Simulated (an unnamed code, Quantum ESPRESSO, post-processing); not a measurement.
Computed results, one entry a study.

```
Ballistic transmission: vacuum gap of 6.0 Å between two Ta(100) faces
1.0
     3.32000    0.00000    0.00000
     0.00000    3.32000    0.00000
     0.00000    0.00000   37.54000
Ta
20
Direct
  0.00000 0.00000 0.00000
  0.50000 0.50000 0.04422
  0.00000 0.00000 0.08844
  0.50000 0.50000 0.13266
  0.00000 0.00000 0.17688
  0.50000 0.50000 0.22110
  0.00000 0.00000 0.26532
  0.50000 0.50000 0.30954
  0.00000 0.00000 0.35376
  0.50000 0.50000 0.39798
  0.00000 0.00000 0.55781
  0.50000 0.50000 0.60202
  0.00000 0.00000 0.64624
  0.50000 0.50000 0.69046
  0.00000 0.00000 0.73468
  0.50000 0.50000 0.77890
  0.00000 0.00000 0.82312
  0.50000 0.50000 0.86734
  0.00000 0.00000 0.91156
  0.50000 0.50000 0.95578
# method: plane-wave DFT, PBE, JTH PAW pseudopotentials (and 3 further levels or steps)
# program: Quantum ESPRESSO 7.5, the unnamed code and post-processing
# settings of one run: cutoff 45 Ry, smearing, Marzari-Vanderbilt smearing, smearing width 0.01 Ry, SCF threshold 1.00e-7 Ry, jth-pbe-2.0 potentials, 7×7×1 k-mesh, mpi ranks 4, pools 2, omp threads 1
# notes: Points with over 2.5 times the mean carry 71 % of T, so the mean leans on few points, and the mesh was not tested. The geometry is as built, not relaxed, and the leads are short. Semilocal functionals lack the image potential in a vacuum gap. Spin-orbit coupling is left out; depending on the atoms that carry the levels of interest, it can split and shift them by tenths of an eV to an eV or more.
# conductance from T at the Fermi level, a cell (G₀ = 2e²/h): 0.0731 G₀
# conductance per area: 51.4 S/μm²
# lead channels per spin: 2.60
# the same conductance by the unnamed code: 0.0732 G₀
```

Measured cost of this study's runs, whether or not they are used above (PBE, Ta, 20 atoms), on shared hosts:

| program | run | k-mesh | cutoff | hardware | runs | wall time |
| --- | --- | --- | --- | --- | --- | --- |
| unnamed code | SCF and transmission | 7×7×1 | 420 eV | 4 threads of Arm Neoverse V2 | 1 | 33 s |

Each time is that of one step. Some steps read the files of earlier runs, which need not all be listed here.

[Logs are printed without paths, hosts, clocks, repeated set-up lines and the standing remarks that a program may print on its own settings, such as how far it seeks lower states.]

[Hosts, paths, dates, database ids (printed as entryN), source tags and the programs' standing remarks are cut or masked in the printed files.]

[Maps of the electrostatic potential energy from the unnamed code leave out the sawtooth potential of an applied field or a dipole correction, so their vacuum need not be flat; planar profiles and work functions include it.]
